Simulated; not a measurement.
# Calculated records

```
(GaSb)1(InAs)3 [001] superlattice, started as zinc blende: phonons and vibration
1.0
     3.05069    3.05069    0.00000
    -3.03598    3.03598    0.00000
     0.00000    0.00000   12.21302
As Ga In Sb
3 1 3 1
Direct
  0.00000 0.50000 0.37936
  0.50000 0.00000 0.62878
  0.00000 0.50000 0.87901
  0.00000 0.00000 0.98754
  0.50000 0.50000 0.25531
  0.00000 0.00000 0.50479
  0.50000 0.50000 0.75389
  0.50000 0.00000 0.11133
# method: DFT PBEsol, scalar-relativistic, plane waves, PAW
# program: unnamed code
# settings of one run: cutoff 420 eV, 8×8×4 k-mesh, Methfessel-Paxton occupations, smearing width 0.2 eV
# cost: 5 runs, 18 min in all on 4 threads of Arm Neoverse V2, shared host (the runs of this entry)
# notes: The structure was built from a prototype and need not be the compound’s stable phase. With no gap, or one that is small against the smearing, the frequencies hang on the k mesh and the smearing, most of all near Kohn anomalies. A semilocal functional can close a gap that the real compound would have, so the metallic treatment may be an artefact of the level. Spin-orbit coupling is left out, which can matter for the heavy elements here. The starting cell was built on a prototype and not taken from a measurement, so the phase need not exist. These are harmonic frequencies at zero temperature: [rest of the remark cut]
# space group after relaxation (within 0.01 Å): Pmm2
# volume per atom: 28.3 Å³
# gap on the k-mesh: 0.0423 eV
# highest optical mode at the zone centre (no LO-TO term): 230 cm⁻¹
# lowest optical zone-centre mode: 40.0 cm⁻¹
# imaginary modes at Γ (the only wavevector solved): none
```

[Logs are printed without paths, hosts, clocks, repeated set-up lines and the standing remarks that a program may print on its own settings, such as how far it seeks lower states.]

[Hosts, paths, dates, database ids (printed as entryN), source tags and the programs' standing remarks are cut or masked in the printed files.]
